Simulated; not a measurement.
## 1T-TaSTe monolayer in a perpendicular field

Aim: how the 1T-TaSTe monolayer screens a field along its normal, and what the field does to its bands. A positive field points along +c.

Program: an electronic-structure code. Level of theory: plane-wave DFT, PBE-D3(BJ), built-in PAW (set soft_1); PAW set soft_1. Results are calculated unless marked as measured.

## 1. Starting point

The cell holds 3 atoms: 1 Te, 1 Ta and 1 S. Cell: a = 3.763 Å, b = 3.763 Å, c = 37.795 Å, α = 90.0°, β = 90.0°, γ = 120.0°. Vacuum lies along c.

## 2. Relaxing the slab

The starting cell is a guess, so the in-plane lattice and the atoms are relaxed first, with the slab cut off from its images along the normal.

The input, input.yaml:

```yaml
crystal:
  lattice:
    - [3.762645, 0.0, 0.0]
    - [-1.8813225, 3.2585461554, 0.0]
    - [0.0, 0.0, 37.7947247295]
  atoms:
    - { symbol: Te, position: [0.6666666667, 0.3333333333, 0.4550899662] }
    - { symbol: Ta, position: [0.0, 0.0, 0.5071116983], spin: 1.0 }
    - { symbol: S, position: [0.3333333333, 0.6666666667, 0.5449100338] }
  periodic: [true, true, false]
magnetization:
  spin_polarized: true
kpoints:
  mp_grid: { grid: [12, 12, 1] }
hamiltonian:
  xc: pbe
  dispersion: d3bj
  pseudopotentials: { kind: paw, paw: { folder: soft_1 } }
scf:
  occupations: { method: fermi_dirac, width: 0.05 }
  convergence: { dr2_threshold: 1.0e-09 }
relax:
  f_tol: 0.004
  max_steps: 90
  cell: {}
output:
  write_potential: true
  write_density: true
  volumetric_format: npy
```

The run is started by

```sh
dft run input.yaml --threads 2 --pin off --max-ram 3072MiB --backend cpu --events-out ev --progress --plain --runs-dir out
```

Numbers of over 12 decimals in the logs are rounded to 6 here.

Output:

```text
Warning: relax.cell: scf.convergence.dr2_threshold = 1e-9 eV is looser than the 1.672066973e-10 eV advised for a relaxation that steers and ends on the stress (1e-10 eV for each atom of the cell: 3, times the square of relax.cell.stress_2d_tol = 0.05 N/m over 13.4 Å (the atoms' height at the walk's start and 5 Å past either face), 3.733e-2 GPa, over a crystal's default 0.05). What an SCF threshold leaves in a stress goes as its square root, and in the free energy as the threshold itself, and one threshold admits the most on a small cell: [figures from the program's tests cut] Set scf.convergence.dr2_threshold to 1.672066973e-10 eV or tighter. [rest of the remark cut]
Engine: dft, aarch64-unknown-linux-gnu
Pseudopotentials: kind: paw
Pseudopotential: Te, paw, valence charge 16, recommended cutoff 420 eV (normal), soft_1/Te.paw
Pseudopotential: Ta, paw, valence charge 13, recommended cutoff 420 eV (normal), soft_1/Ta.paw
Pseudopotential: S, paw, valence charge 6, recommended cutoff 420 eV (normal), soft_1/S.paw
Functional definition: PBE
  parameter kappa = 0.804
  parameter beta = 0.066725
  exchange = pbe_x(kappa = kappa, mu = beta*pi^2/3)
  correlation = pbe_c(beta = beta)
Crystal: 3 atoms, lattice volume = 463.392 Å³
Basis set: ecut = 420 eV, 9091 PW (Γ), exchange–correlation on 54×54×512 points (8 copies of the dense FFT grid, shifted against one another)
Bands: 22, of which v1, the nominal top of the filled ones, is band 18 counted from 1 (17 counted from 0)
Symmetry: 6 space group operations
Space group: P3m1 (ITA 156), of the structure as read, at distance tolerance 7.7e-5 Å
Magnetic group: BNS 156.49 (UNI 1279), of the structure as read, at distance tolerance 7.7e-5 Å
k-points: 19 of 144 (time reversal used)
Non-local potential: Te, projectors of the file, l = 0: 2, l = 1: 2, l = 2: 2, l = 3: 1
Non-local potential: Ta, projectors of the file, l = 0: 3, l = 1: 2, l = 2: 2, l = 3: 1
Non-local potential: S, projectors of the file, l = 0: 2, l = 1: 2, l = 2: 1
PAW form: soft (Blöchl's): semilocal exchange-correlation on the pseudo side does not see the compensation charge
PAW one-centre angular grid: Te, 590 points (default); XC on 64 Gauss nodes
PAW one-centre angular grid: Ta, 590 points (default); XC on 64 Gauss nodes
PAW one-centre angular grid: S, 110 points (default); XC on 64 Gauss nodes
Initial density: superposition of atomic densities (neutral atoms: chi_scale 0, normalization atom)
Starting moments: Σ|m| = 1 μB on 1 of 3 sites
Initial wavefunctions: pseudopotential atomic-orbital guess
Functional: x = pbe(κ = 0.804, μ = 0.219515), c = pbe(β = 0.066725)
SCF iter   1: F=—  HF=-17818.113184 eV  |F-HF|=—  |Δ(HF+E_count)|=         —  Δρ=8.57e-3 (↑8.57e-3 ↓7.12e-3)  dr2=2.07e0  dr2_m=2.31e-2  M=0.642 μB ∫|m|=0.787 μB  β_m=0.30  ethr=3.10e-3  ⟨swp⟩=16.6  Hψ=7124  notcnv=0
Mixer restart at iter 1: flushing history
preconditioner: auto → LDOS  [metal: Δε(μ)=0.052 eV  Ē_g=7.492 eV  σ=0.050 eV  W_gap=0.25  n_scr=20 (ndim 8)  ℏωp=7.1 eV  f_vac=0.796  D(μ)=1.90/eV (n_scr^D=10)]
spin=Collinear: LDOS preconditioning applied to the charge; magnetization (m = ρ↑ − ρ↓) channel mixes plain (no charge-response kernel on spin).
SCF iter   2: F=—  HF=-17817.814525 eV  |F-HF|=—  |Δ(HF+E_count)|=   2.99e-1  Δρ=6.08e-3 (↑6.08e-3 ↓4.99e-3)  dr2=9.13e-1  dr2_m=1.27e-2  M=0.614 μB ∫|m|=0.759 μB  β_m=0.57  ethr=3.10e-3  ⟨swp⟩=2.1  Hψ=1320  notcnv=0
SCF iter   3: F=—  HF=-17817.711630 eV  |F-HF|=—  |Δ(HF+E_count)|=   1.03e-1  Δρ=1.54e-3 (↑1.54e-3 ↓1.51e-3)  dr2=2.88e-2  dr2_m=1.42e-3  M=0.509 μB ∫|m|=0.653 μB  β_m=0.79  ethr=2.61e-3  ⟨swp⟩=3.6  Hψ=1691  notcnv=0
SCF iter   4: F=—  HF=-17817.732889 eV  |F-HF|=—  |Δ(HF+E_count)|=         —  Δρ=1.75e-3 (↑1.75e-3 ↓1.05e-3)  dr2=1.86e-2  dr2_m=6.74e-3  M=0.322 μB ∫|m|=0.432 μB  β_m=0.79  ethr=8.22e-5  ⟨swp⟩=3.4  Hψ=2306  notcnv=0
SCF iter   5: F=—  HF=-17817.730738 eV  |F-HF|=—  |Δ(HF+E_count)|=   2.15e-3  Δρ=7.64e-4 (↑6.24e-4 ↓7.64e-4)  dr2=6.82e-4  dr2_m=1.98e-3  M=0.256 μB ∫|m|=0.341 μB  β_m=0.89  ethr=5.32e-5  ⟨swp⟩=2.7  Hψ=1619  notcnv=0
SCF iter   6: F=—  HF=-17817.733015 eV  |F-HF|=—  |Δ(HF+E_count)|=   2.28e-3  Δρ=5.26e-4 (↑5.26e-4 ↓3.42e-4)  dr2=1.21e-3  dr2_m=6.64e-4  M=0.182 μB ∫|m|=0.234 μB  β_m=0.84  ethr=1.95e-6  ⟨swp⟩=4.2  Hψ=2155  notcnv=0
SCF iter   7: F=—  HF=-17817.733721 eV  |F-HF|=—  |Δ(HF+E_count)|=   7.07e-4  Δρ=2.40e-4 (↑2.40e-4 ↓1.72e-4)  dr2=3.30e-4  dr2_m=1.53e-4  M=0.113 μB ∫|m|=0.140 μB  β_m=0.75  ethr=1.95e-6  ⟨swp⟩=3.6  Hψ=2010  notcnv=0
SCF iter   8: F=—  HF=-17817.733885 eV  |F-HF|=—  |Δ(HF+E_count)|=   1.64e-4  Δρ=1.05e-4 (↑1.00e-4 ↓1.05e-4)  dr2=2.43e-6  dr2_m=4.37e-5  M=0.069 μB ∫|m|=0.084 μB  β_m=0.86  ethr=9.42e-7  ⟨swp⟩=3.4  Hψ=1977  notcnv=0
SCF iter   9: F=—  HF=-17817.734014 eV  |F-HF|=—  |Δ(HF+E_count)|=   1.29e-4  Δρ=3.58e-5 (↑3.42e-5 ↓3.58e-5)  dr2=1.75e-6  dr2_m=4.96e-6  M=0.018 μB ∫|m|=0.021 μB  β_m=0.93  ethr=6.95e-9  ⟨swp⟩=6.1  Hψ=3090  notcnv=0
SCF iter  10: F=—  HF=-17817.734022 eV  |F-HF|=—  |Δ(HF+E_count)|=   7.72e-6  Δρ=1.14e-5 (↑1.14e-5 ↓1.06e-5)  dr2=3.49e-7  dr2_m=4.67e-7  M=0.004 μB ∫|m|=0.005 μB  β_m=0.96  ethr=5.01e-9  ⟨swp⟩=4.1  Hψ=2159  notcnv=0
SCF iter  11: F=—  HF=-17817.734022 eV  |F-HF|=—  |Δ(HF+E_count)|=   6.42e-7  Δρ=3.70e-6 (↑3.70e-6 ↓2.75e-6)  dr2=6.58e-8  dr2_m=3.63e-8  M=-0.002 μB ∫|m|=0.002 μB  β_m=0.86  ethr=9.98e-10  ⟨swp⟩=4.7  Hψ=2279  notcnv=0
SCF iter  12: F=—  HF=-17817.734022 eV  |F-HF|=—  |Δ(HF+E_count)|=   1.18e-7  Δρ=1.38e-6 (↑1.38e-6 ↓1.05e-6)  dr2=4.26e-9  dr2_m=5.61e-9  M=-0.001 μB ∫|m|=0.001 μB  β_m=0.86  ethr=1.88e-10  ⟨swp⟩=3.9  Hψ=1988  notcnv=0
SCF iter  13: F=—  HF=-17817.734022 eV  |F-HF|=—  |Δ(HF+E_count)|=   2.17e-8  Δρ=3.79e-7 (↑3.79e-7 ↓3.27e-7)  dr2=1.35e-10  dr2_m=4.95e-10  M=-0.000 μB ∫|m|=0.000 μB  β_m=0.93  ethr=1.22e-11  ⟨swp⟩=4.6  Hψ=2249  notcnv=0
SCF iter  14: F=—  HF=-17817.734022 eV  |F-HF|=—  |Δ(HF+E_count)|=   2.36e-9  Δρ=3.41e-8 (↑3.41e-8 ↓3.36e-8)  dr2=1.65e-11  dr2_m=1.48e-12  M=0.000 μB ∫|m|=0.000 μB  β_m=0.86  ethr=1.00e-12  ⟨swp⟩=5.2  Hψ=2507  notcnv=0
SCF iter  15: F=-17817.734022 eV  HF=-17817.734022 eV  |F-HF|=8.73e-11  |Δ(HF+E_count)|=  4.95e-10  Δρ=1.17e-8 (↑8.78e-9 ↓1.17e-8)  dr2=1.34e-12  dr2_m=2.35e-13  M=0.000 μB ∫|m|=0.000 μB  ethr=1.00e-12  ⟨swp⟩=8.4  Hψ=5263  notcnv=0
[...]
relax step   4: F+E_penalty+E_count = -17818.25473450 eV  Δ(F+E_penalty+E_count) = -3.109e-2 eV  max|allowed force component| = 1.264e-1 eV/Å  Δτ_max = 0.0493 Å  P = +0.474 N/m  Ω = 396.451 Å³  energy of the carried Pulay correction = +1.703e-3 eV  fix = [c, alpha, beta]  reactions: c +0.000 N/m  (12 SCF iters, accepted)
[...]
relax step   5: F+E_penalty+E_count = -17818.25674195 eV  Δ(F+E_penalty+E_count) = -2.007e-3 eV  max|allowed force component| = 3.066e-2 eV/Å  Δτ_max = 0.0117 Å  P = -0.051 N/m  Ω = 400.768 Å³  energy of the carried Pulay correction = +1.585e-3 eV  fix = [c, alpha, beta]  reactions: c -0.000 N/m  (10 SCF iters, accepted)
[...]
relax step   6: F+E_penalty+E_count = -17818.25679351 eV  Δ(F+E_penalty+E_count) = -5.156e-5 eV  max|allowed force component| = 1.098e-3 eV/Å  Δτ_max = 0.0013 Å  P = -0.002 N/m  Ω = 400.438 Å³  energy of the carried Pulay correction = +1.594e-3 eV  fix = [c, alpha, beta]  reactions: c -0.000 N/m  (8 SCF iters, accepted)
Basis set: ecut = 420 eV, 7789 PW (Γ), exchange–correlation on 48×48×512 points (8 copies of the dense FFT grid, shifted against one another)
Initial wavefunctions: pseudopotential atomic-orbital guess (no wavefunctions were taken with the density)
iter 1 solved again at ethr=3.61e-7 eV; its pass at ethr=3.10e-3 eV (dr2=1.27e-4 eV) is discarded
SCF iter   1: F=—  HF=-17818.255314 eV  |F-HF|=—  |Δ(HF+E_count)|=         —  Δρ=2.94e-5 (↑2.94e-5 ↓2.93e-5)  dr2=2.21e-6  dr2_m=2.96e-11  M=0.000 μB ∫|m|=0.000 μB  β_m=0.65  ethr=3.61e-7  ⟨swp⟩=6.7  Hψ=11376  notcnv=0
preconditioner: auto → LDOS  [metal: Δε(μ)=0.063 eV  Ē_g=7.942 eV  σ=0.050 eV  W_gap=0.30  n_scr=18 (ndim 8)  ℏωp=7.7 eV  f_vac=0.802  D(μ)=2.99/eV (n_scr^D=12)]
spin=Collinear: LDOS preconditioning applied to the charge; magnetization (m = ρ↑ − ρ↓) channel mixes plain (no charge-response kernel on spin).
SCF iter   2: F=—  HF=-17818.255403 eV  |F-HF|=—  |Δ(HF+E_count)|=   8.86e-5  Δρ=9.67e-6 (↑9.67e-6 ↓9.66e-6)  dr2=2.44e-7  dr2_m=2.10e-11  M=0.000 μB ∫|m|=0.000 μB  β_m=0.54  ethr=6.30e-9  ⟨swp⟩=3.3  Hψ=1752  notcnv=0
SCF iter   3: F=—  HF=-17818.255403 eV  |F-HF|=—  |Δ(HF+E_count)|=   5.09e-7  Δρ=3.41e-6 (↑3.41e-6 ↓3.41e-6)  dr2=4.15e-8  dr2_m=1.36e-11  M=0.000 μB ∫|m|=0.000 μB  β_m=0.60  ethr=6.98e-10  ⟨swp⟩=3.8  Hψ=1940  notcnv=0
SCF iter   4: F=—  HF=-17818.255403 eV  |F-HF|=—  |Δ(HF+E_count)|=   9.45e-8  Δρ=6.65e-7 (↑6.65e-7 ↓6.55e-7)  dr2=1.07e-8  dr2_m=8.55e-12  M=0.000 μB ∫|m|=0.000 μB  β_m=0.73  ethr=1.19e-10  ⟨swp⟩=3.1  Hψ=1721  notcnv=0
SCF iter   5: F=—  HF=-17818.255403 eV  |F-HF|=—  |Δ(HF+E_count)|=   7.76e-9  Δρ=1.16e-7 (↑1.16e-7 ↓1.09e-7)  dr2=7.10e-10  dr2_m=3.86e-12  M=0.000 μB ∫|m|=0.000 μB  β_m=0.67  ethr=3.05e-11  ⟨swp⟩=2.2  Hψ=1223  notcnv=0
SCF iter   6: F=-17818.255403 eV  HF=-17818.255403 eV  |F-HF|=9.20e-10  |Δ(HF+E_count)|=   2.52e-9  Δρ=4.35e-8 (↑4.35e-8 ↓2.72e-8)  dr2=9.77e-11  dr2_m=9.46e-13  M=0.000 μB ∫|m|=0.000 μB  ethr=2.03e-12  ⟨swp⟩=12.4  Hψ=7163  notcnv=0
the starting moments were not kept: the SCF closed with an absolute magnetisation of 1.0e-5 μB, where they sum to 1 μB in size (1 site). That is at most 0.1 of that sum. Measured as dr2_m measures the in/out step, that magnetisation stands 1.5e-11 eV from none, at or under the dr2_threshold of 1.0e-9 eV: it is no larger than a step whose dr2_m would equal this threshold.
SCF 7 converged in 6 iterations: F = -17818.255403 eV  dr2 = 9.77e-11
relax step   7: F+E_penalty+E_count = -17818.25540342 eV  Δ(F+E_penalty+E_count) = +1.390e-3 eV  max|allowed force component| = 1.686e-3 eV/Å  Δτ_max = 0.0000 Å  P = -0.008 N/m  Ω = 400.438 Å³  fix = [c, alpha, beta]  reactions: c -0.000 N/m  stress off target by 7.92e-3 N/m on what of the cell is left free  SCF on the basis re-selected at this cell (its energy is not comparable with the rows above)  (6 SCF iters)
basis re-selected at this cell: Δ(F+E_penalty+E_count) = +1.390e-3 eV, ΔP = -0.006 N/m vs the last step (what re-selecting the basis moved, of the pressure what is left beyond the Pulay correction that the steps carried, after the strain that the cell walked since its last selection, with what the two solves' SCF thresholds leave and, on support functions, any second-order correction that the steps lacked; it is no measure of the basis error at this ecutwfc). The dense FFT grid was sized anew with the basis: this SCF ran on 24×24×256 points, the steps before it on 27×27×256, so part of this shift can come from that change (see relax.cell in the input reference). [rest of the remark cut]
WARN: The input density's exchange-correlation potential varies sharply where the density is thin. Do not read a vacuum level from v_tot or v_xc, or from such a field of the output density. On a cell that repeats whose density bears no net charge and no dipole along the vacuum's axis use v_es (v_loc + v_h of the components); under efield.dipole_correction with no amplitude use v_es + v_field, which holds any external [...]
SCF converged after 6 iterations
Magnetization: 0.0000 μB (17.5000 up, 17.5000 down)
Absolute magnetization: 0.0000 μB (∫|ρ↑−ρ↓|, with the PAW one-centre terms)
Spin contamination: 0.0000 ħ² per cell (⟨S²⟩ above its minimum at these occupations)
Per-site moments (μB) at R_I (Å): [(-7.366037253073609e-8, 1.156610), (4.9565355935921046e-6, 1.016649), (5.010701944235311e-7, 1.016649)]
Free energy (F): -17818.255403 eV
Harris-Foulkes:  -17818.255403 eV  (|F-HF|=9.20e-10)
Internal energy: -17818.232479 eV  (E = F + TS)
E sigma→0 (E₀):  -17818.243941 eV
Entropy (-TS):   -0.022925 eV (-7.642 meV/atom)
Fermi energy:    -4.508803 eV
--- Per-component energies (eV) ---
  E_band       = -971.580271
  E_kinetic    = 671.069777
  E_local      = -84482.190595  (includes V_loc(G=0)·N_el)
  E_nonlocal   = 90.000285
  E_hartree    = 41838.888933
  E_xc         = -532.314123
  E_vxc        = -417.906720  (∫ρ·V_xc dr)
  E_paw        = -13585.364499  (= ΣΔE_a)
  E_vpaw       = -510.331312  (= ΣTr[D̂ρ^β])
  E_aug_tail   = 0.000184  (compensation charges beyond the density's cutoff)
  E_ewald      = 38182.657186
  E_disp       = -0.979625  (pairwise vdW)
  E_smearing   = -0.022925  (= −TS)
  E_closure    = 0.000000  (closes the sum)
  Σ components = -17818.255403   (vs F -17818.255403, Δ=0.00e0)
--- Forces (eV/Å), atoms counted from 1 ---
  atom   1  Te     0.00000000    -0.00000000    -0.00168677
  atom   2  Ta    -0.00000000    -0.00000000     0.00071466
  atom   3  S      0.00000000    -0.00000000     0.00097063
  max |Σ_I F_I| component: 1.47e-6 eV/Å
--- 2D stress c σ (N/m, compression-positive) ---
       -0.007923      -0.000000      -0.000000
       -0.000000      -0.007923       0.000000
       -0.000000       0.000000      -0.000000
  P = ½ c Tr σ = -0.0079 N/m
--- Band table (eV; the first three rows and the last of 38) ---
  k-point 0 ↑: bands = [... 14 lower, -7.4667, -4.4124, -4.4124, -4.1442, -3.8868, -3.8868, -1.2081, -0.4462]
  k-point 1 ↑: bands = [... 14 lower, -7.1926, -5.1736, -4.8045, -4.3096, -3.5035, -3.4914, -1.0505, -0.9460]
  k-point 2 ↑: bands = [... 14 lower, -7.0036, -6.4010, -5.2560, -4.5483, -3.3325, -3.0567, -1.4525, -0.6731]
  k-point 18 ↓: bands = [... 14 lower, -8.1484, -7.9715, -7.6381, -3.5171, -3.2581, -3.2563, -0.8012, -0.2144]
  the weakly bound empty levels are not read free of the cell's end (no_gap_told)
--- Relaxed structure (6 steps of the walk, 6 accepted, 1 SCFs on fresh bases) ---
  F+E_penalty+E_count = -17818.25540342 eV   max|allowed force component| = 1.686e-3 eV/Å   (the final SCF, on the basis selected at the relaxed cell)
  cell:  # Å, volume = 400.4378 Å³
    - [3.497733, -1.9607437397312505e-17, 0]
    - [-1.748866, 3.029126, 0]
    - [0, 0, 37.7947247295]
  atoms:
    - { symbol: Te, position: [0.666667, 0.333333, 0.455598] }
    - { symbol: Ta, position: [0, 0, 0.507065] }
    - { symbol: S, position: [0.333333, 0.666667, 0.544448] }
```

Wall time 3.1 min (2 threads of Arm Neoverse V1, shared host); peak memory 0.83 GiB; 6.1 min of CPU time.

The steps of the relaxation:

```tsv
step	energy less that of the first step (eV)	largest force component (eV/Å)	volume (Å³)
1	0.0000	1.4220	463.39
2	-0.2478	1.3532	446.03
3	-0.4896	0.0888	418.80
4	-0.5207	0.1264	396.45
5	-0.5227	0.0307	400.77
6	-0.5228	0.0011	400.44
7*	-0.5214	0.0017	400.44
```

Relaxation steps marked * repeat the geometry before them on a plane-wave basis chosen anew for their cell, so energy and pressure can jump there.

Forces are held to the 6 operations that the run works with; a distortion that breaks them can't arise in this run.

```tsv
cell as run	before	after	change
a (Å)	3.763	3.498	-7.0 %
b (Å)	3.763	3.498	-7.0 %
```

The atoms that moved most (Å, along periodic axes as changes of fractional coordinates times the final cell, across vacuum about the mean position):

```tsv
atom	dx	dy	dz	length
Te1	0.000	0.000	0.019	0.019
S3	0.000	0.000	-0.017	0.017
```

Final coordinates:

```xyz
3
Lattice="3.4977 0.0000 0.0000 -1.7489 3.0291 0.0000 0.0000 0.0000 37.7947" Properties=species:S:1:pos:R:3
Te    1.7489    1.0097   17.2192
Ta    0.0000    0.0000   19.1644
S     0.0000    2.0194   20.5773
```

Numbers from this step:

```
energy at zero smearing : -17818.2439 eV
```

The lattice constant a goes from 3.763 to 3.498 Å.

[end of part 1 of 2]

[Logs are printed without paths, hosts, clocks, repeated set-up lines and the standing remarks that a program may print on its own settings, such as how far it seeks lower states.]

[Hosts, paths, dates, database ids (printed as entryN), source tags and the programs' standing remarks are cut or masked in the printed files.]

[Maps of the electrostatic potential energy from the program leave out the sawtooth potential of an applied field or a dipole correction, so their vacuum need not be flat; planar profiles and work functions include it.]
